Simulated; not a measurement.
# A ladder of settings on glassy 69GeO2-31ZnO (mol %) (78 atoms), part 2 of 3

Aim: see how far forces, energy, pressure and gap of glassy 69GeO2-31ZnO (mol %) (78 atoms) move when the settings change, and what each change costs. A setting counts as converged where the r.m.s. difference of forces stays under 1 % of the r.m.s. force.

Kohn-Sham DFT, PBE, PAW (set soft_2), plane waves.

The cell: 20 Ge, 9 Zn and 49 O. The quench rate of 20 K/ps far exceeds what a furnace or splat quench reaches. The network of bonds at the start is that of the classical potential that made the cell. Only the Γ point is sampled in the main run, in a cell whose shortest periodic width is 10 Å.

So far. Step 4 (Cutoff 600 eV): Forces differ from the reference by 1.9 meV/Å r.m.s., 0.16 % of their size, well within a tolerance of 1 %; the energy by -5.4 meV/atom and the pressure by -0.029 GPa. It took 33 s and 10 cycles; the reference's time can't be set against it, since the two runs asked for unlike analyses.

**5. Support functions medium**

The cell is solved in localised support functions. Besides, the program derives a nominal cutoff of 464 eV for this run, against the reference's 420.

This step: Kohn-Sham DFT, PBE, PAW (set soft_2), localised support functions (medium).

The input, input.yaml:

```yaml
crystal:
  lattice:
    - [10.46827, 0.0, 0.0]
    - [0.0, 10.46827, 0.0]
    - [0.0, 0.0, 10.46827]
  atoms:
    [... the 78 atom lines of step 2 ...]
kpoints:
  mp_grid: { grid: [1, 1, 1] }
hamiltonian:
  xc: pbe
scf:
  occupations: { method: fixed }
  eigensolver: { kind: { support_functions: { accuracy: medium } } }
  max_iter: 150
output:
  forces: true
  stress: true
  populations: true
  dos:
    method: { smearing: { sigma: 0.08 } }
    de: 0.1
    projected: { site_lists: { Ge: [Ge], O: [O], Zn: [Zn] } }
  eigenvalues: true
```

Launch:

```console
$ dft run input.yaml --threads 4 --pin off --max-ram 8192MiB --backend cpu --events-out ev --progress --plain --runs-dir out
```

Numbers of over 12 decimals in the logs are rounded to 6 here.

Log:

```text
Warning: scf.eigensolver.kind.support_functions: disabling space-group detection — the functions' gradient is summed over unrotated k-points, so no spatial operation reduces the k-mesh or symmetrises the density; time reversal is kept, so that k and −k are solved as one point where they differ and the mesh holds both, and exact exchange and, on two spinor components, a DFT+U term hold to it where the run has them: [...]
Warning: basis.ecutwfc = 464 eV, auto-derived: no grid that the accuracy of the support functions lays serves the files at the lower one that their records recommend; a deck with other species or settings can derive another value
settings of this run that can trade accuracy for cost: scf.eigensolver.kind.support_functions [...]
[...]
Crystal: 78 atoms, lattice volume = 1147.162 Å³
Basis set: ecut = 464 eV, 26001 PW (Γ), exchange–correlation on 150×150×150 points (8 copies of the dense FFT grid, shifted against one another)
Bands: 410, of which v1, the nominal top of the filled ones, is band 341 counted from 1 (340 counted from 0)
Symmetry: 1 space group operations
k-points: 1
[...]
SCF iter   1: F=—  HF=-143542.379497 eV  |F-HF|=—  |Δ(HF+E_count)|=         —  Δρ=1.15e-1  dr2=1.06e2  ethr=1.00e-1
[...]
SCF iter  16: F=—  HF=-143560.434311 eV  |F-HF|=—  |Δ(HF+E_count)|=   1.78e-3  Δρ=1.75e-5  dr2=2.05e-6  ethr=5.17e-10  κ⁻¹=6.3e-5(r=7)
SCF iter  17: F=-143560.435770 eV  HF=-143560.435770 eV  |F-HF|=3.71e-7  |Δ(HF+E_count)|=   1.46e-3  Δρ=6.71e-6  dr2=3.86e-7  ethr=3.00e-10
SCF 1 converged in 17 iterations: F = -143560.459120 eV  dr2 = 3.86e-7
[...]
output.dos: on the support functions the solved levels are converged up to 7.739 eV from the Fermi level, so that the curves end at 7.200 eV, below the run's highest bands: a larger scf.n_extra_bands or scf.max_iter (beside forces or a stress its default or more) can extend them
SCF converged after 17 iterations
Stability not checked: this state was not tested for a lower state beside it, because the mixer in use, unlike msr1, does not test its closes by its own steps (another_mixer; see scf.mixing.algorithm and scf.lower_state_search)
Free energy (F): -143560.459120 eV
[...]
Internal energy: -143560.459120 eV  (E = F + TS)
E sigma→0 (E₀):  -143560.459120 eV
Fermi energy:    4.403045 eV
[...]
Σ components = -143560.459120   (vs F -143560.459120, Δ=0.00e0)
--- Forces (eV/Å), atoms counted from 1 ---
  atom   1  Ge    -0.11927896    -0.43788430    -0.55648914
  atom   2  Ge    -1.47959117    -1.11789802     0.61695309
  atom   3  Ge     1.41123167    -0.05255353    -0.16393331
  atom   4  Ge     1.46044407     1.00719999     0.82586164
[...]
atom  78  O     -0.09448826     0.27015007    -2.25057851
  max |Σ_I F_I| component: 2.14e-3 eV/Å
--- Stress (GPa, compression-positive) ---
        5.775632       0.278157      -0.470548
        0.278156       7.199699      -0.244076
       -0.470548      -0.244074       7.538200
  P = ⅓ Tr σ = 6.8378 GPa (68.378 kbar)
--- Band table (eV) ---
[...]
--- Löwdin populations: 78 sites ---
  site symbol       q [e]
     0     Ge     12.3930
     1     Ge     12.4128
     2     Ge     12.3948
[...]
77      O      7.0156
  spilling = 0.005922 (of n_electrons = 682.000000)
[...]
```

Wall time 3.8 min (4 threads of Arm Neoverse V2, shared host); peak memory 3.1 GiB; 15 min of CPU time.

The program notes that the band table was not solved further than the SCF left it and it switched symmetry off.

Keys that differ from the reference: support_functions.accuracy = "medium" and scf.max_iter = 150.

Forces differ from the reference by 4.9 meV/Å r.m.s., 0.43 % of their size, within a tolerance of 1 %; the energy by -7.9 meV/atom and the pressure by -0.090 GPa. It took 3.8 min and 17 cycles; the reference's time can't be set against it, since the two runs asked for unlike analyses.

**6. Functional RPBE**

This functional strengthens the gradient correction of exchange, which tends to weaken binding against PBE.

This step: Kohn-Sham DFT, RPBE, PAW (set soft_2), plane waves.

input.yaml, the sections that differ from step 5:

```yaml
hamiltonian:
  xc: rpbe
scf:
  occupations: { method: fixed }
output:
  forces: true
  stress: true
  populations: intrinsic
  dos:
    method: { smearing: { sigma: 0.1 } }
    de: 0.1
    projected: { site_lists: { Ge: [Ge], O: [O], Zn: [Zn] } }
  eigenvalues: true
# crystal, kpoints: as in step 5
```

Log:

```text
[...]
Crystal: 78 atoms, lattice volume = 1147.162 Å³
Basis set: ecut = 420 eV, 22335 PW (Γ), exchange–correlation on 144×144×144 points (8 copies of the dense FFT grid, shifted against one another)
Bands: 419, of which v1, the nominal top of the filled ones, is band 341 counted from 1 (340 counted from 0)
Symmetry: 1 space group operations
[...]
k-points: 1
[...]
SCF iter   1: F=—  HF=-143809.938296 eV  |F-HF|=—  |Δ(HF+E_count)|=         —  Δρ=5.64e-3  dr2=3.20e-1  ethr=1.77e-3  ⟨swp⟩=5.0  Hψ=1394  notcnv=0  defer=74
[...]
SCF iter   9: F=—  HF=-143809.889561 eV  |F-HF|=—  |Δ(HF+E_count)|=   2.53e-7  Δρ=4.17e-6  dr2=1.93e-7  ethr=2.27e-10  ⟨swp⟩=2.0  Hψ=683  notcnv=0  defer=70
SCF iter  10: F=-143809.889561 eV  HF=-143809.889561 eV  |F-HF|=5.18e-9  |Δ(HF+E_count)|=   1.51e-7  Δρ=1.79e-6  dr2=3.70e-8  ethr=1.47e-11  ⟨swp⟩=12.0  Hψ=1953  notcnv=0
SCF 1 converged in 10 iterations: F = -143809.889561 eV  dr2 = 3.70e-8
[...]
SCF converged after 10 iterations
Free energy (F): -143809.889561 eV
[...]
Internal energy: -143809.889561 eV  (E = F + TS)
E sigma→0 (E₀):  -143809.889561 eV
Fermi energy:    4.588557 eV
[...]
Σ components = -143809.889561   (vs F -143809.889561, Δ=0.00e0)
--- Forces (eV/Å), atoms counted from 1 ---
  atom   1  Ge    -0.11261139    -0.50134735    -0.55957433
  atom   2  Ge    -1.47034233    -1.16714333     0.63481704
  atom   3  Ge     1.41802544    -0.03744073    -0.12188373
  atom   4  Ge     1.50806845     1.02278051     0.84420811
[...]
atom  78  O     -0.11744024     0.33535988    -2.26316238
  max |Σ_I F_I| component: 8.47e-5 eV/Å
--- Stress (GPa, compression-positive) ---
        9.116764       0.288436      -0.382228
        0.288436      10.506157      -0.245768
       -0.382227      -0.245768      11.021750
  P = ⅓ Tr σ = 10.2149 GPa (102.149 kbar)
--- Band table (eV) ---
[...]
--- intrinsic populations: 78 sites ---
  site symbol       q [e]
     0     Ge     12.3875
     1     Ge     12.4101
     2     Ge     12.3912
[...]
77      O      7.1296
  spilling = -0.000000 (of n_electrons = 682.000000)
```

The job ended after 21 s (4 threads; peak memory 1.6 GiB).

Forces differ from the reference by 58 meV/Å r.m.s., 5.1 % of their size; the pressure by +3.3 GPa and the gap by +0.097 eV.

**7. K-mesh 2×2×2**

Large cells are often run on few k-points; this run checks whether the reference had enough.

This step: Kohn-Sham DFT, PBE, PAW (set soft_2), plane waves.

input.yaml, the sections that differ from step 6:

```yaml
kpoints:
  mp_grid: { grid: [2, 2, 2] }
hamiltonian:
  xc: pbe
output:
  forces: true
  stress: true
  populations: true
  dos:
    method: { smearing: { sigma: 0.08 } }
    de: 0.1
    projected: { site_lists: { Ge: [Ge], O: [O], Zn: [Zn] } }
  eigenvalues: true
# crystal, scf: as in step 6
```

Log:

```text
[...]
Crystal: 78 atoms, lattice volume = 1147.162 Å³
Basis set: ecut = 420 eV, 22335 PW (Γ), exchange–correlation on 144×144×144 points (8 copies of the dense FFT grid, shifted against one another)
Bands: 419, of which v1, the nominal top of the filled ones, is band 341 counted from 1 (340 counted from 0)
Symmetry: 1 space group operations
[...]
k-points: 8
[...]
SCF iter   1: F=—  HF=-143560.163985 eV  |F-HF|=—  |Δ(HF+E_count)|=         —  Δρ=2.63e-3  dr2=7.95e-2  ethr=1.77e-3  ⟨swp⟩=5.0  Hψ=11120  notcnv=0  defer=605
[...]
SCF iter   9: F=—  HF=-143560.175879 eV  |F-HF|=—  |Δ(HF+E_count)|=   4.52e-7  Δρ=3.12e-6  dr2=1.10e-7  ethr=8.16e-11  ⟨swp⟩=2.0  Hψ=5416  notcnv=0  defer=577
SCF iter  10: F=-143560.175879 eV  HF=-143560.175879 eV  |F-HF|=8.76e-9  |Δ(HF+E_count)|=   4.17e-8  Δρ=1.26e-6  dr2=1.85e-8  ethr=1.47e-11  ⟨swp⟩=11.6  Hψ=15403  notcnv=0
SCF 1 converged in 10 iterations: F = -143560.175879 eV  dr2 = 1.85e-8
[...]
SCF converged after 10 iterations
Free energy (F): -143560.175879 eV
[...]
Internal energy: -143560.175879 eV  (E = F + TS)
E sigma→0 (E₀):  -143560.175879 eV
Fermi energy:    4.386417 eV
[...]
Σ components = -143560.175879   (vs F -143560.175879, Δ=0.00e0)
--- Forces (eV/Å), atoms counted from 1 ---
  atom   1  Ge    -0.11982786    -0.43202624    -0.57432494
  atom   2  Ge    -1.47905739    -1.10062234     0.64246163
  atom   3  Ge     1.36432878    -0.03713196    -0.13236138
  atom   4  Ge     1.44603248     1.01024218     0.82484327
[...]
atom  78  O     -0.11231874     0.25104140    -2.27193182
  max |Σ_I F_I| component: 3.96e-5 eV/Å
--- Stress (GPa, compression-positive) ---
        5.928748       0.268582      -0.462119
        0.268582       7.334859      -0.233580
       -0.462119      -0.233580       7.714901
  P = ⅓ Tr σ = 6.9928 GPa (69.928 kbar)
--- Band table (eV; the first three rows and the last of 8) ---
[...]
--- Löwdin populations: 78 sites ---
  site symbol       q [e]
     0     Ge     12.3923
     1     Ge     12.4127
     2     Ge     12.3959
[...]
77      O      7.0135
  spilling = 0.005887 (of n_electrons = 682.000000)
```

The job ended after 3.2 min (4 threads; peak memory 6 GiB).

The program notes that it cut back its work space to fit the memory limit.

Forces differ from the reference by 14 meV/Å r.m.s., 1.3 % of their size, over a tolerance of 1 %; the energy by -4.3 meV/atom, the pressure by +0.065 GPa and the gap by +0.017 eV. It took 3.2 min and 10 cycles; the reference's time can't be set against it, since the two runs asked for unlike analyses. This is the tighter run, so the reference isn't converged in this setting (nor is this run shown to be).

**8. Functional r2SCAN (500 eV)**

The meta-GGA r2SCAN uses the kinetic energy density as well as the density and its gradient. Besides, the cutoff goes from 420 to 500 eV.

This step: Kohn-Sham DFT, r2SCAN, PAW (set soft_2), plane waves.

input.yaml, the sections that differ from step 7:

```yaml
kpoints:
  mp_grid: { grid: [1, 1, 1] }
hamiltonian:
  xc: r2scan
output:
  forces: true
  stress: true
  populations: true
  dos:
    method: { smearing: { sigma: 0.15 } }
    de: 0.1
    projected: { site_lists: { Ge: [Ge], O: [O], Zn: [Zn] } }
  eigenvalues: true
# crystal, scf: as in step 7
```

Log:

```text
[...]
Crystal: 78 atoms, lattice volume = 1147.162 Å³
Basis set: ecut = 500 eV, 29039 PW (Γ), exchange–correlation on 320×320×320 points (64 copies of the dense FFT grid, shifted against one another)
Bands: 419, of which v1, the nominal top of the filled ones, is band 341 counted from 1 (340 counted from 0)
Symmetry: 1 space group operations
[...]
k-points: 1
[...]
SCF iter   1: F=—  HF=-143841.541979 eV  |F-HF|=—  |Δ(HF+E_count)|=         —  Δρ=1.24e-2  dr2=1.01e0  dr2_τ=4.01e0  ethr=1.77e-3  ⟨swp⟩=5.0  Hψ=1405  notcnv=0  defer=75
[...]
SCF iter   9: F=—  HF=-143842.400450 eV  |F-HF|=—  |Δ(HF+E_count)|=   1.23e-6  Δρ=8.59e-6  dr2=7.84e-7  dr2_τ=2.16e-8  ethr=4.65e-10  ⟨swp⟩=2.0  Hψ=552  notcnv=0  defer=70
SCF iter  10: F=-143842.400451 eV  HF=-143842.400450 eV  |F-HF|=6.27e-8  |Δ(HF+E_count)|=   4.66e-7  Δρ=2.32e-6  dr2=6.91e-8  dr2_τ=3.21e-9  ethr=1.47e-11  ⟨swp⟩=10.0  Hψ=2187  notcnv=0
SCF 1 converged in 10 iterations: F = -143842.400451 eV  dr2 = 6.91e-8
[...]
SCF converged after 10 iterations
Free energy (F): -143842.400451 eV
[...]
Internal energy: -143842.400451 eV  (E = F + TS)
E sigma→0 (E₀):  -143842.400451 eV
Fermi energy:    4.004376 eV
[...]
Σ components = -143842.400451   (vs F -143842.400451, Δ=0.00e0)
--- Forces (eV/Å), atoms counted from 1 ---
  atom   1  Ge    -0.14482014    -0.24655986    -0.54625002
  atom   2  Ge    -1.53639176    -1.07123763     0.55939646
  atom   3  Ge     1.39247168    -0.04934679    -0.34160022
  atom   4  Ge     1.42596993     0.99887494     0.76939302
[...]
atom  78  O     -0.00239430     0.17601416    -2.01848272
  max |Σ_I F_I| component: 8.92e-5 eV/Å
--- Stress (GPa, compression-positive) ---
        0.174472       0.312793      -0.714931
        0.312792       1.761144      -0.355382
       -0.714934      -0.355383       1.751257
  P = ⅓ Tr σ = 1.2290 GPa (12.290 kbar)
--- Band table (eV) ---
[...]
--- Löwdin populations: 78 sites ---
  site symbol       q [e]
     0     Ge     12.3158
     1     Ge     12.3398
     2     Ge     12.3188
[...]
77      O      7.0517
  spilling = 0.005950 (of n_electrons = 682.000000)
```

Elapsed: 46 s, on 4 threads; peak memory 3.4 GiB.

Forces differ from the reference by 152 meV/Å r.m.s., 13 % of their size; the pressure by -5.7 GPa and the gap by +0.52 eV. It took 46 s and 10 cycles; the reference's time can't be set against it, since the two runs asked for unlike analyses.

**9. Dispersion D3(BJ)**

Semilocal functionals miss long-range dispersion, so a term for it is added. Such a term doesn't depend on the density, so the levels stay.

This step: Kohn-Sham DFT, PBE+D3(BJ), PAW (set soft_2), plane waves.

Changes to input.yaml since step 8:

```diff
@@ -10,3 +10,4 @@
 hamiltonian:
-  xc: r2scan
+  xc: pbe
+  dispersion: d3bj
 scf:
```

Log:

```text
[...]
Crystal: 78 atoms, lattice volume = 1147.162 Å³
Basis set: ecut = 420 eV, 22335 PW (Γ), exchange–correlation on 144×144×144 points (8 copies of the dense FFT grid, shifted against one another)
Bands: 419, of which v1, the nominal top of the filled ones, is band 341 counted from 1 (340 counted from 0)
Symmetry: 1 space group operations
[...]
k-points: 1
[...]
SCF iter   1: F=—  HF=-143570.734931 eV  |F-HF|=—  |Δ(HF+E_count)|=         —  Δρ=2.77e-3  dr2=8.72e-2  ethr=1.77e-3  ⟨swp⟩=5.0  Hψ=1392  notcnv=0  defer=74
[...]
SCF iter   9: F=—  HF=-143570.745253 eV  |F-HF|=—  |Δ(HF+E_count)|=   4.81e-7  Δρ=3.60e-6  dr2=1.39e-7  ethr=8.25e-11  ⟨swp⟩=2.0  Hψ=665  notcnv=0  defer=70
SCF iter  10: F=-143570.745253 eV  HF=-143570.745253 eV  |F-HF|=8.79e-9  |Δ(HF+E_count)|=   3.47e-8  Δρ=1.34e-6  dr2=2.05e-8  ethr=1.47e-11  ⟨swp⟩=12.0  Hψ=1913  notcnv=0
SCF 1 converged in 10 iterations: F = -143570.745253 eV  dr2 = 2.05e-8
[...]
SCF converged after 10 iterations
Free energy (F): -143570.745253 eV
[...]
Internal energy: -143570.745253 eV  (E = F + TS)
E sigma→0 (E₀):  -143570.745253 eV
Fermi energy:    4.403716 eV
[...]
Σ components = -143570.745253   (vs F -143570.745253, Δ=0.00e0)
--- Forces (eV/Å), atoms counted from 1 ---
  atom   1  Ge    -0.11563878    -0.44507184    -0.55898752
  atom   2  Ge    -1.46922468    -1.12254231     0.62478136
  atom   3  Ge     1.41868821    -0.04282542    -0.15747316
  atom   4  Ge     1.47690343     1.00807610     0.82732898
[...]
atom  78  O     -0.10143319     0.27269431    -2.26433927
  max |Σ_I F_I| component: 4.72e-5 eV/Å
--- Stress (GPa, compression-positive) ---
        4.246474       0.283359      -0.469044
        0.283359       5.651727      -0.245666
       -0.469044      -0.245666       6.007230
  P = ⅓ Tr σ = 5.3018 GPa (53.018 kbar)
--- Band table (eV) ---
[...]
--- Löwdin populations: 78 sites ---
  site symbol       q [e]
     0     Ge     12.3924
     1     Ge     12.4122
     2     Ge     12.3943
[...]
77      O      7.0161
  spilling = 0.005901 (of n_electrons = 682.000000)
```

The job ended after 20 s (4 threads; peak memory 1.6 GiB; 75 s of CPU time).

Forces differ from the reference by 5.7 meV/Å r.m.s., 0.50 % of their size; the pressure by -1.6 GPa.

**10. Accuracy low**

The program's preset is set to low. The cutoff stays at 420 eV, so this doesn't test the plane-wave basis.

This step: Kohn-Sham DFT, PBE, PAW (set soft_2), plane waves.

Changes to input.yaml since step 9:

```diff
@@ -11,3 +11,2 @@
   xc: pbe
-  dispersion: d3bj
 scf:
@@ -19,3 +18,3 @@
   dos:
-    method: { smearing: { sigma: 0.15 } }
+    method: { smearing: { sigma: 0.08 } }
     de: 0.1
@@ -23 +22,2 @@
   eigenvalues: true
+accuracy: low
```

Log:

```text
[...]
Crystal: 78 atoms, lattice volume = 1147.162 Å³
Basis set: ecut = 420 eV, 22335 PW (Γ), exchange–correlation on 144×144×144 points (8 copies of the dense FFT grid, shifted against one another)
Bands: 419, of which v1, the nominal top of the filled ones, is band 341 counted from 1 (340 counted from 0)
Symmetry: 1 space group operations
[...]
k-points: 1
[...]
SCF iter   1: F=—  HF=-143559.828924 eV  |F-HF|=—  |Δ(HF+E_count)|=         —  Δρ=2.77e-3  dr2=8.72e-2  ethr=1.77e-3  ⟨swp⟩=5.0  Hψ=1392  notcnv=0  defer=74
[...]
SCF iter  10: F=-143559.839247 eV  HF=-143559.839247 eV  |F-HF|=8.82e-9  |Δ(HF+E_count)|=   3.47e-8  Δρ=1.34e-6  dr2=2.05e-8  ethr=1.47e-11  ⟨swp⟩=12.0  Hψ=1913  notcnv=0
SCF 1 converged in 10 iterations: F = -143559.839247 eV  dr2 = 2.05e-8
[...]
SCF converged after 10 iterations
Free energy (F): -143559.839247 eV
[...]
Internal energy: -143559.839247 eV  (E = F + TS)
E sigma→0 (E₀):  -143559.839247 eV
Fermi energy:    4.403716 eV
[...]
--- Forces (eV/Å), atoms counted from 1 ---
  atom   1  Ge    -0.12094870    -0.44572325    -0.55726727
  atom   2  Ge    -1.47583889    -1.12305772     0.62016427
  atom   3  Ge     1.41207983    -0.05070027    -0.15886545
  atom   4  Ge     1.46201302     1.00524703     0.82844210
  atom   5  Ge     1.43562374     1.32286383     0.60119896
  atom   6  Ge     1.32746875     0.15335149     0.46242196
  atom   7  Ge     0.17875763     1.92794146     2.36725522
  atom   8  Ge     1.83248008     1.52160250     1.17334513
  atom   9  Ge    -1.09254736    -0.76622509     1.19394436
  atom  10  Ge    -1.72535656    -1.81192710    -2.07673948
  atom  11  Ge     0.82118243    -1.45184155    -2.02905090
  atom  12  Ge     0.36542586    -3.03043188    -0.23357978
  atom  13  Ge    -0.66601781     0.60515286     0.34807136
  atom  14  Ge    -0.82978437     2.13882963    -1.10739711
[...]
atom  77  O      0.28912131     0.75357220    -0.91293212
  atom  78  O     -0.09918472     0.27052077    -2.26236578
  max |Σ_I F_I| component: 4.72e-5 eV/Å
--- Stress (GPa, compression-positive) ---
        5.863957       0.279113      -0.467206
        0.279113       7.291149      -0.241611
       -0.467206      -0.241611       7.627265
  P = ⅓ Tr σ = 6.9275 GPa (69.275 kbar)
--- Band table (eV) ---
[...]
--- Löwdin populations: 78 sites ---
  site symbol       q [e]
     0     Ge     12.3924
     1     Ge     12.4122
     2     Ge     12.3943
[...]
77      O      7.0161
  spilling = 0.005901 (of n_electrons = 682.000000)
```

It took 20 s on 4 threads; peak memory 1.6 GiB; 74 s of CPU time.

Forces differ from the reference by 0.001 meV/Å r.m.s., 1.0e-4 % of their size. The change had no effect here: energy, forces and cycles are those of the reference.

**11. A changed input**

A doubtful change is made on purpose, to see how the program answers.

input.yaml, the sections that differ from step 10:

```yaml
scf:
  occupations: { method: fixed }
  max_iter: 75
output:
  forces: true
magnetization:
  spin_polarized: true
  initial_magnetization: 1
# crystal, kpoints, hamiltonian: as in step 10
# accuracy: removed
```

Log:

```text
Error: inconsistent input (scf.occupations.method, magnetization): a σ = 0 step fill (method: fixed, or a smearing width below the step floor) with no hard lock on the total moment puts the same N_el/2 bands in each spin channel, which gives a total moment of zero, but the starting moments sum to +1.0000 μB; [...]
```

Wall time 0.04 s (4 threads); peak memory 0.14 GiB.

The run ended with an error.

The program's message: “Error: inconsistent input (scf.occupations.method, magnetization): a σ = 0 step fill (method: fixed, or a smearing width below the step floor) with no hard lock on the total moment puts the same N_el/ …”

The fault in the input: an impossible spin (magnetization = {"spin_polarized": true, "initial_magnetization": 1}). The fix is to take out magnetization.

(Continued in part 3 of 3.)

[Logs are printed without paths, hosts, clocks, repeated set-up lines and the standing remarks that a program may print on its own settings, such as how far it seeks lower states.]

[Hosts, paths, dates, database ids (printed as entryN), source tags and the programs' standing remarks are cut or masked in the printed files.]
